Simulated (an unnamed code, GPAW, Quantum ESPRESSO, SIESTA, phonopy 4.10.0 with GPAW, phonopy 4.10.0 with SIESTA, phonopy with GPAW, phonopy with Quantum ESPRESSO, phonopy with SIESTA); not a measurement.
# Be3Al (Fm-3m): frozen phonons in the unit cell, part 2 of 3

Wanted: relaxed cell and Γ modes of Be3Al (Fm-3m), from more than one program.

Quantum ESPRESSO 7.5; DFT LDA, scalar-relativistic, plane waves, JTH PAW pseudopotentials (first level; the others are named where they enter).

So far, highest optical zone-centre mode (no LO-TO term) (cm⁻¹): step 5 (force constants by phonopy, Quantum ESPRESSO LDA (own cell)) 464.

The structure was built from a prototype and need not be the compound's stable phase.

## (7) Forces on displaced atoms, GPAW LDA (own cell)

Level of this step: DFT LDA, scalar-relativistic, plane waves, GPAW PAW setups (GPAW).

forces.py

```python
import os
import numpy as np
from ase.io import read, write
from gpaw import GPAW, PW, FermiDirac
from glob import glob
from ase.parallel import parprint, world

def calculator(label):
    return GPAW(mode=PW(650), xc='LDA', kpts={'size': (14, 14, 14), 'gamma': True}, occupations=FermiDirac(0.1),
                convergence={'forces': 1e-4, 'density': 1e-7}, maxiter=200, txt=label + '.txt')

forces = []
for name in sorted(glob('POSCAR-*')):
    atoms = read(name, format='vasp')
    atoms.calc = calculator(name.replace('POSCAR', 'disp'))
    forces.append(atoms.get_forces())
    parprint(name, 'energy', round(atoms.get_potential_energy(), 6), 'eV  largest force', round(float(abs(forces[-1]).max()), 5), 'eV/A', flush=True)
if world.rank == 0:
    np.save('forces.npy', np.array(forces))
```

POSCAR

```
Al Be
 1.0000000000000000
    -2.7197488000000001    0.0000000000000000    2.7197488000000001
     0.0000000000000000    2.7197487999999987    2.7197488000000010
    -2.7197488000000005    2.7197487999999983    0.0000000000000000
 Al  Be 
   1   3
Direct
 -0.0000000000000000  0.0000000000000000  0.0000000000000000
  0.4999999999999999  0.5000000000000001  0.5000000000000001
  0.7500000000000000  0.7500000000000002  0.7499999999999999
  0.2500000000000000  0.2500000000000001  0.2500000000000001
```

displace.py

```python
import phonopy
from phonopy.interface.calculator import read_crystal_structure, write_supercells_with_displacements

cell, info = read_crystal_structure('POSCAR', interface_mode='vasp')
ph = phonopy.Phonopy(cell, supercell_matrix=[1, 1, 1], primitive_matrix='P')
ph.generate_displacements(distance=0.02)
write_supercells_with_displacements('vasp', ph.supercell, ph.supercells_with_displacements)
ph.save('phonopy_disp.yaml')
print(len(ph.supercells_with_displacements), 'displaced supercells of', len(ph.supercell), 'atoms')
```

The run is started by

```
python displace.py
mpirun -n 2 gpaw python forces.py
```

Output:

```text
POSCAR-001 energy -15.143984 eV  largest force 0.10775 eV/A
POSCAR-002 energy -15.145294 eV  largest force 0.01528 eV/A
POSCAR-003 energy -15.144998 eV  largest force 0.05496 eV/A
```

Worked out from the results:

- net force left over, by displaced cell: 0, 0, 0 eV/Å

The largest force components lie between 0.015 and 0.11 eV/Å. The forces are taken at 650 eV, well under the cutoff of the relaxation, so they carry a larger basis error.

## (8) From forces to phonons, GPAW LDA (own cell)

phonons.py

```python
import numpy as np
import phonopy

ph = phonopy.load('phonopy_disp.yaml', produce_fc=False, is_nac=False)
f = np.load('forces.npy')
ph.forces = f - f.mean(axis=1, keepdims=True)
ph.produce_force_constants()
ph.symmetrize_force_constants()
ph.run_qpoints([[0, 0, 0]])
print('THz', np.round(ph.qpoints.frequencies[0], 3))
ph.set_irreps([0, 0, 0], degeneracy_tolerance=0.05)
ph.show_irreps()
```

The run is started by

```
python phonons.py
```

Output:

```text
THz [-0.     0.     0.     4.188  4.188  4.188  5.663  5.663  5.663 13.725
 13.725 13.725]

-------------------------------
  Irreducible representations
-------------------------------
q-point: [0. 0. 0.]
Point group: m-3m
Point group at q-point: m-3m

Original rotation matrices:

     1         2         3         4         5         6
 --------  --------  --------  --------  --------  --------
  1  0  0  -1  0  0   1  1  1  -1 -1 -1   0  1  0   0 -1  0
  0  1  0   0 -1  0   0  0 -1   0  0  1   1  0  0  -1  0  0
  0  0  1   0  0 -1  -1  0  0   1  0  0  -1 -1 -1   1  1  1

     7         8         9        10        11        12
 --------  --------  --------  --------  --------  --------
  0  0 -1   0  0  1   0  0  1   0  0 -1  -1  0  0   1  0  0
  1  1  1  -1 -1 -1  -1 -1 -1   1  1  1   0 -1  0   0  1  0
  0 -1  0   0  1  0   1  0  0  -1  0  0   1  1  1  -1 -1 -1

    13        14        15        16        17        18
 --------  --------  --------  --------  --------  --------
 -1 -1 -1   1  1  1   0 -1  0   0  1  0   0  0  1   0  0 -1
  0  0  1   0  0 -1  -1  0  0   1  0  0   0  1  0   0 -1  0
  0  1  0   0 -1  0   0  0 -1   0  0  1  -1 -1 -1   1  1  1

    19        20        21        22        23        24
 --------  --------  --------  --------  --------  --------
 -1  0  0   1  0  0  -1 -1 -1   1  1  1   0 -1  0   0  1  0
  0  0 -1   0  0  1   1  0  0  -1  0  0   1  1  1  -1 -1 -1
  0 -1  0   0  1  0   0  0  1   0  0 -1  -1  0  0   1  0  0

    25        26        27        28        29        30
 --------  --------  --------  --------  --------  --------
  1  0  0  -1  0  0   1  1  1  -1 -1 -1   0  1  0   0 -1  0
 -1 -1 -1   1  1  1   0 -1  0   0  1  0   0  0  1   0  0 -1
  0  1  0   0 -1  0   0  0 -1   0  0  1   1  0  0  -1  0  0

    31        32        33        34        35        36
 --------  --------  --------  --------  --------  --------
  0  0 -1   0  0  1  -1 -1 -1   1  1  1   0 -1  0   0  1  0
[...]
37        38        39        40        41        42
 --------  --------  --------  --------  --------  --------
[...]
43        44        45        46        47        48
 --------  --------  --------  --------  --------  --------
[...]
Transformation matrix:

-0.500 -0.000 -0.500
 0.000  0.500  0.500
 0.500  0.500  0.000

Rotation matrices after transformation matrix:

     E         i        C4        S4       C4^2       sgh
 --------  --------  --------  --------  --------  --------
[...]
C4        S4       C4^2       sgh       C2        sgd
 --------  --------  --------  --------  --------  --------
[...]
C4^2       sgh       C2        sgd       C3        S6
 --------  --------  --------  --------  --------  --------
[...]
C2        sgd       C3        S6        C4        S4
 --------  --------  --------  --------  --------  --------
[...]
C3        S6        C2        sgd       C3        S6
 --------  --------  --------  --------  --------  --------
[...]
C4        S4        C3        S6        C4        S4
 --------  --------  --------  --------  --------  --------
[...]
0  1  0   0 -1  0   0  0  1   0  0 -1   0  0  1   0  0 -1
  1  0  0  -1  0  0   1  0  0  -1  0  0   0 -1  0   0  1  0

    C3        S6        C2        sgd       C3        S6
 --------  --------  --------  --------  --------  --------
  0 -1  0   0  1  0  -1  0  0   1  0  0   0 -1  0   0  1  0
  0  0  1   0  0 -1   0  0  1   0  0 -1   0  0 -1   0  0  1
 -1  0  0   1  0  0   0  1  0   0 -1  0   1  0  0  -1  0  0

    C2        sgd       C3        S6        C4        S4
 --------  --------  --------  --------  --------  --------
 -1  0  0   1  0  0   0  1  0   0 -1  0   1  0  0  -1  0  0
  0  0 -1   0  0  1   0  0 -1   0  0  1   0  0 -1   0  0  1
  0 -1  0   0  1  0  -1  0  0   1  0  0   0  1  0   0 -1  0

Character table:

  1 (  -0.000): T1u
    ( 3,   0.0) ( 3, 180.0) ( 1,   0.0) ( 1, 180.0) ( 1, 180.0) ( 1,   0.0)
    ( 1,   0.0) ( 1, 180.0) ( 1, 180.0) ( 1,   0.0) ( 1, 180.0) ( 1,   0.0)
    ( 1, 180.0) ( 1,   0.0) ( 1, 180.0) ( 1,   0.0) ( 0,   0.0) ( 0,   0.0)
    ( 1, 180.0) ( 1,   0.0) ( 0,   0.0) ( 0,   0.0) ( 1,   0.0) ( 1, 180.0)
    ( 0,   0.0) ( 0,   0.0) ( 1, 180.0) ( 1,   0.0) ( 0,   0.0) ( 0,   0.0)
    ( 1,   0.0) ( 1, 180.0) ( 0,   0.0) ( 0,   0.0) ( 1,   0.0) ( 1, 180.0)
    ( 0,   0.0) ( 0,   0.0) ( 1, 180.0) ( 1,   0.0) ( 0,   0.0) ( 0,   0.0)
    ( 1, 180.0) ( 1,   0.0) ( 0,   0.0) ( 0,   0.0) ( 1,   0.0) ( 1, 180.0)

  4 (   4.188): T2g
    ( 3,   0.0) ( 3,   0.0) ( 1, 180.0) ( 1, 180.0) ( 1, 180.0) ( 1, 180.0)
    ( 1, 180.0) ( 1, 180.0) ( 1, 180.0) ( 1, 180.0) ( 1,   0.0) ( 1,   0.0)
    ( 1, 180.0) ( 1, 180.0) ( 1,   0.0) ( 1,   0.0) ( 0,   0.0) ( 0,   0.0)
    ( 1,   0.0) ( 1,   0.0) ( 0,   0.0) ( 0,   0.0) ( 1, 180.0) ( 1, 180.0)
    ( 0,   0.0) ( 0,   0.0) ( 1,   0.0) ( 1,   0.0) ( 0,   0.0) ( 0,   0.0)
    ( 1, 180.0) ( 1, 180.0) ( 0,   0.0) ( 0,   0.0) ( 1, 180.0) ( 1, 180.0)
    ( 0,   0.0) ( 0,   0.0) ( 1,   0.0) ( 1,   0.0) ( 0,   0.0) ( 0,   0.0)
    ( 1,   0.0) ( 1,   0.0) ( 0,   0.0) ( 0,   0.0) ( 1, 180.0) ( 1, 180.0)

  7 (   5.663): T1u
[...]
10 (  13.725): T1u
    ( 3,   0.0) ( 3, 180.0) ( 1,   0.0) ( 1, 180.0) ( 1, 180.0) ( 1,   0.0)
    ( 1,   0.0) ( 1, 180.0) ( 1, 180.0) ( 1,   0.0) ( 1, 180.0) ( 1,   0.0)
    ( 1, 180.0) ( 1,   0.0) ( 1, 180.0) ( 1,   0.0) ( 0,   0.0) ( 0,   0.0)
    ( 1, 180.0) ( 1,   0.0) ( 0,   0.0) ( 0,   0.0) ( 1,   0.0) ( 1, 180.0)
    ( 0,   0.0) ( 0,   0.0) ( 1, 180.0) ( 1,   0.0) ( 0,   0.0) ( 0,   0.0)
    ( 1,   0.0) ( 1, 180.0) ( 0,   0.0) ( 0,   0.0) ( 1,   0.0) ( 1, 180.0)
    ( 0,   0.0) ( 0,   0.0) ( 1, 180.0) ( 1,   0.0) ( 0,   0.0) ( 0,   0.0)
    ( 1, 180.0) ( 1,   0.0) ( 0,   0.0) ( 0,   0.0) ( 1,   0.0) ( 1, 180.0)
```

Numbers from this step:

* highest optical zone-centre mode (no LO-TO term): 457.8 cm⁻¹
* lowest optical zone-centre mode: 139.7 cm⁻¹

No LO-TO term; unit eigenvectors of the mass-weighted matrix. Modes at Γ, with each element's share of the kinetic energy:

| mode | frequency (cm⁻¹) | symmetry | Al % | Be % |
| --- | --- | --- | --- | --- |
| 1 | 0.0 | T1u | 50 | 50 |
| 2 | 0.0 | T1u | 50 | 50 |
| 3 | 0.0 | T1u | 50 | 50 |
| 4 | 139.7 | T2g | 0 | 100 |
| 5 | 139.7 | T2g | 0 | 100 |
| 6 | 139.7 | T2g | 0 | 100 |
| 7 | 188.9 | T1u | 16 | 84 |
| 8 | 188.9 | T1u | 16 | 84 |
| 9 | 188.9 | T1u | 16 | 84 |
| 10 | 457.8 | T1u | 34 | 66 |
| 11 | 457.8 | T1u | 34 | 66 |
| 12 | 457.8 | T1u | 34 | 66 |

The highest optical mode goes from 464 cm⁻¹ in the first level to 458 cm⁻¹, in a cell 0.9 % larger, which alone would push it that way.

## (9) The two compared: Quantum ESPRESSO LDA JTH PAW 50 (own cell) and GPAW LDA 650 (own cell)

Both runs label their modes, so like is set beside like.

Worked out from the results:

| Quantity | Value |
| --- | --- |
| root-mean-square difference | 8.24 cm⁻¹ |
| largest difference | 9.61 cm⁻¹ |

Optical modes, paired by symmetry label. Frequencies side by side, by row:

| q (reciprocal lattice) | mode | Quantum ESPRESSO LDA JTH PAW 50 (own cell) (cm⁻¹) | GPAW LDA 650 (own cell) (cm⁻¹) |
| --- | --- | --- | --- |
| 0 0 0 | 4 | 149.3 | 139.7 |
| 0 0 0 | 5 | 149.3 | 139.7 |
| 0 0 0 | 6 | 149.3 | 139.7 |
| 0 0 0 | 7 | 197.7 | 188.9 |
| 0 0 0 | 8 | 197.7 | 188.9 |
| 0 0 0 | 9 | 197.7 | 188.9 |
| 0 0 0 | 10 | 463.7 | 457.8 |
| 0 0 0 | 11 | 463.7 | 457.8 |
| 0 0 0 | 12 | 463.7 | 457.8 |

The largest difference on the solved modes is 9.6 cm⁻¹, 2.1 % of the first level's highest frequency, on a mode that goes from 149 to 140 cm⁻¹.

## (10) Forces on displaced atoms, SIESTA PBEsol DZP

Strictly confined atomic orbitals (DZP) keep the basis small; forces then carry an error of the basis and a ripple from the real-space grid.

This step: DFT PBEsol, numerical atomic orbitals (DZP), PseudoDojo norm-conserving pseudopotentials converted to PSML (SIESTA 5.4.2).

forces.py

```python
import os
import numpy as np
from ase.io import read, write
from ase.units import Rydberg
from ase.calculators.siesta import Siesta
from ase.calculators.siesta.parameters import Species
from glob import glob

def calculator(label):
    return Siesta(label='siesta', directory=label, command='mpirun -n 2 siesta < PREFIX.fdf > PREFIX.out', xc='PBEsol', basis_set='DZP',
                  energy_shift=0.002 * Rydberg, mesh_cutoff=800 * Rydberg, spin='non-polarized', pseudo_path=os.path.abspath('pseudo'), symlink_pseudos=True,
                  species=[Species(symbol=e, basis_set='DZP', pseudopotential=e + '.psml') for e in ['Al', 'Be']],
                  fdf_arguments={'kgrid.MonkhorstPack': ['14 0 0 0.0', '0 14 0 0.0', '0 0 14 0.0'], 'SCF.DM.Tolerance': 1e-6, 'MaxSCFIterations': 200, 'SCF.MustConverge': True,
                                 'ElectronicTemperature': '0.1 eV', 'SCF.Mixer.Weight': 0.2, 'SCF.Mixer.History': 8, 'Diag.ParallelOverK': True, 'PAO.Polarization.NonPerturbative': True,
                                 'Grid.CellSampling': ['0.5 0.5 0.0', '0.5 0.0 0.5', '0.0 0.5 0.5']})

forces = []
for name in sorted(glob('POSCAR-*')):
    atoms = read(name, format='vasp')
    atoms.calc = calculator(name.replace('POSCAR', 'disp'))
    forces.append(atoms.get_forces())
    print(name, 'energy', round(atoms.get_potential_energy(), 6), 'eV  largest force', round(float(abs(forces[-1]).max()), 5), 'eV/A', flush=True)
np.save('forces.npy', np.array(forces))
```

POSCAR

```
Al Be
 1.0000000000000000
    -2.7118307999999991    0.0000000000000000    2.7118307999999991
     0.0000000000000000    2.7118307999999991    2.7118307999999995
    -2.7118307999999991    2.7118307999999991    0.0000000000000000
 Al  Be 
   1   3
Direct
 -0.0000000000000000  0.0000000000000000  0.0000000000000000
  0.5000000000000000  0.5000000000000001  0.4999999999999999
  0.7499999999999999  0.7500000000000000  0.7499999999999999
  0.2500000000000000  0.2500000000000001  0.2499999999999999
```

displace.py is that of step 7.

The run is started by

```
python displace.py
python forces.py
```

Output:

```text
POSCAR-001 energy -1193.830956 eV  largest force 0.13407 eV/A
POSCAR-002 energy -1193.832273 eV  largest force 0.039 eV/A
POSCAR-003 energy -1193.83213 eV  largest force 0.06223 eV/A
```

Numbers from this step:

- net force left over, by displaced cell: 2.00e-5, 1.80e-4, 2.40e-4 eV/Å

The largest force components lie between 0.039 and 0.13 eV/Å.

## (11) Force constants by phonopy, SIESTA PBEsol DZP

phonons.py is that of step 8.

The run is started by

```
python phonons.py
```

Output:

```text
THz [-0.    -0.     0.     7.133  7.133  7.133  9.186  9.186  9.186 14.944
 14.944 14.944]

-------------------------------
  Irreducible representations
-------------------------------
q-point: [0. 0. 0.]
Point group: m-3m
Point group at q-point: m-3m

Original rotation matrices:

     1         2         3         4         5         6
 --------  --------  --------  --------  --------  --------
  1  0  0  -1  0  0   1  1  1  -1 -1 -1   0  1  0   0 -1  0
  0  1  0   0 -1  0   0  0 -1   0  0  1   1  0  0  -1  0  0
  0  0  1   0  0 -1  -1  0  0   1  0  0  -1 -1 -1   1  1  1

     7         8         9        10        11        12
 --------  --------  --------  --------  --------  --------
[...]
13        14        15        16        17        18
 --------  --------  --------  --------  --------  --------
[...]
37        38        39        40        41        42
[...]
43        44        45        46        47        48
[...]
Transformation matrix:

-0.500  0.000 -0.500
 0.000  0.500  0.500
 0.500  0.500  0.000
[...]
C4^2       sgh       C2        sgd       C3        S6
[...]
C2        sgd       C3        S6        C4        S4
[...]
C3        S6        C2        sgd       C3        S6
[...]
C4        S4        C3        S6        C4        S4
[...]
C3        S6        C2        sgd       C3        S6
 --------  --------  --------  --------  --------  --------
[...]
C2        sgd       C3        S6        C4        S4
 --------  --------  --------  --------  --------  --------
[...]
0  0 -1   0  0  1   0  0 -1   0  0  1   0  0 -1   0  0  1
  0 -1  0   0  1  0  -1  0  0   1  0  0   0  1  0   0 -1  0

Character table:

  1 (  -0.000): T1u
    ( 3,   0.0) ( 3, 180.0) ( 1,   0.0) ( 1, 180.0) ( 1, 180.0) ( 1,   0.0)
    ( 1,   0.0) ( 1, 180.0) ( 1, 180.0) ( 1,   0.0) ( 1, 180.0) ( 1,   0.0)
    ( 1, 180.0) ( 1,   0.0) ( 1, 180.0) ( 1,   0.0) ( 0,   0.0) ( 0,   0.0)
[...]
4 (   7.133): T2g
[...]
7 (   9.186): T1u
[...]
10 (  14.944): T1u
[...]
( 0,   0.0) ( 0,   0.0) ( 1, 180.0) ( 1,   0.0) ( 0,   0.0) ( 0,   0.0)
    ( 1, 180.0) ( 1,   0.0) ( 0,   0.0) ( 0,   0.0) ( 1,   0.0) ( 1, 180.0)
```

Numbers from this step:

```yaml
highest_optical_zone_centre_mode_no_lo_to_term: 498.5 cm⁻¹
lowest_optical_zone_centre_mode: 237.9 cm⁻¹
```

No LO-TO term; unit eigenvectors of the mass-weighted matrix. Modes at Γ, with each element's share of the kinetic energy:

| mode | frequency (cm⁻¹) | symmetry | Al % | Be % |
| --- | --- | --- | --- | --- |
| 1 | 0.0 | T1u | 50 | 50 |
| 2 | 0.0 | T1u | 50 | 50 |
| 3 | 0.0 | T1u | 50 | 50 |
| 4 | 237.9 | T2g | 0 | 100 |
| 5 | 237.9 | T2g | 0 | 100 |
| 6 | 237.9 | T2g | 0 | 100 |
| 7 | 306.4 | T1u | 19 | 81 |
| 8 | 306.4 | T1u | 19 | 81 |
| 9 | 306.4 | T1u | 19 | 81 |
| 10 | 498.5 | T1u | 31 | 69 |
| 11 | 498.5 | T1u | 31 | 69 |
| 12 | 498.5 | T1u | 31 | 69 |

Displacements in mode 6 (237.9 cm⁻¹), the largest set to 1:
```
Al1  0.00  0.00  0.00
Be2  0.00  0.00  0.00
Be3 -0.61  0.00  1.00
Be4  0.61  0.00 -1.00
```

Displacements in mode 12 (498.5 cm⁻¹), the largest set to 1:
```
Al1  0.00  0.02 -0.57
Be2  0.00  0.01 -0.31
Be3  0.00 -0.04  1.00
Be4  0.00 -0.04  1.00
```

The highest optical mode goes from 464 cm⁻¹ in the first level to 498 cm⁻¹ in the same cell, which was relaxed with LDA and not with PBEsol.

## (12) Side by side: Quantum ESPRESSO LDA JTH PAW 50 (own cell) and SIESTA PBEsol DZP

The SIESTA run has an energy shift of 0.002 Ry.

Worked out from the results:

| Quantity | Value |
| --- | --- |
| root-mean-square difference | 83.44 cm⁻¹ |
| largest difference | 108.7 cm⁻¹ |

Optical modes, paired by symmetry label. Frequencies side by side, by row:

| q (reciprocal lattice) | mode | Quantum ESPRESSO LDA JTH PAW 50 (own cell) (cm⁻¹) | SIESTA PBEsol DZP (cm⁻¹) |
| --- | --- | --- | --- |
| 0 0 0 | 4 | 149.3 | 237.9 |
| 0 0 0 | 5 | 149.3 | 237.9 |
| 0 0 0 | 6 | 149.3 | 237.9 |
| 0 0 0 | 7 | 197.7 | 306.4 |
| 0 0 0 | 8 | 197.7 | 306.4 |
| 0 0 0 | 9 | 197.7 | 306.4 |
| 0 0 0 | 10 | 463.7 | 498.5 |
| 0 0 0 | 11 | 463.7 | 498.5 |
| 0 0 0 | 12 | 463.7 | 498.5 |

The largest difference on the solved modes is 108.7 cm⁻¹, 23 % of the first level's highest frequency, on a mode that goes from 198 to 306 cm⁻¹.

## (13) Displaced cells, SIESTA PBEsol SZP

Strictly confined atomic orbitals (SZP) keep the basis small; forces then carry an error of the basis and a ripple from the real-space grid.

This step: DFT PBEsol, numerical atomic orbitals (SZP), PseudoDojo norm-conserving pseudopotentials converted to PSML (SIESTA 5.4.2).

Changes to forces.py since step 10:

```diff
@@ -9,5 +9,5 @@
 def calculator(label):
-    return Siesta(label='siesta', directory=label, command='mpirun -n 2 siesta < PREFIX.fdf > PREFIX.out', xc='PBEsol', basis_set='DZP',
-                  energy_shift=0.002 * Rydberg, mesh_cutoff=800 * Rydberg, spin='non-polarized', pseudo_path=os.path.abspath('pseudo'), symlink_pseudos=True,
-                  species=[Species(symbol=e, basis_set='DZP', pseudopotential=e + '.psml') for e in ['Al', 'Be']],
+    return Siesta(label='siesta', directory=label, command='mpirun -n 2 siesta < PREFIX.fdf > PREFIX.out', xc='PBEsol', basis_set='SZP',
+                  energy_shift=0.01 * Rydberg, mesh_cutoff=800 * Rydberg, spin='non-polarized', pseudo_path=os.path.abspath('pseudo'), symlink_pseudos=True,
+                  species=[Species(symbol=e, basis_set='SZP', pseudopotential=e + '.psml') for e in ['Al', 'Be']],
                   fdf_arguments={'kgrid.MonkhorstPack': ['14 0 0 0.0', '0 14 0 0.0', '0 0 14 0.0'], 'SCF.DM.Tolerance': 1e-6, 'MaxSCFIterations': 200, 'SCF.MustConverge': True,
```

POSCAR is that of step 10.

displace.py is that of step 10.

The run is started by

```
python displace.py
python forces.py
```

Output:

```text
POSCAR-001 energy -1192.936342 eV  largest force 0.13548 eV/A
POSCAR-002 energy -1192.937615 eV  largest force 0.04416 eV/A
POSCAR-003 energy -1192.937509 eV  largest force 0.06197 eV/A
```

Numbers from this step:

* net force left over, by displaced cell: 8.00e-5, 5.20e-4, 6.90e-4 eV/Å

The largest force components lie between 0.044 and 0.14 eV/Å.

[end of part 2 of 3]

[Host names and launcher messages were left out of these logs when they were recorded.]

[Logs are printed without paths, hosts, clocks, repeated set-up lines and the standing remarks that a program may print on its own settings, such as how far it seeks lower states.]

[Hosts, paths, dates, database ids (printed as entryN), source tags and the programs' standing remarks are cut or masked in the printed files.]
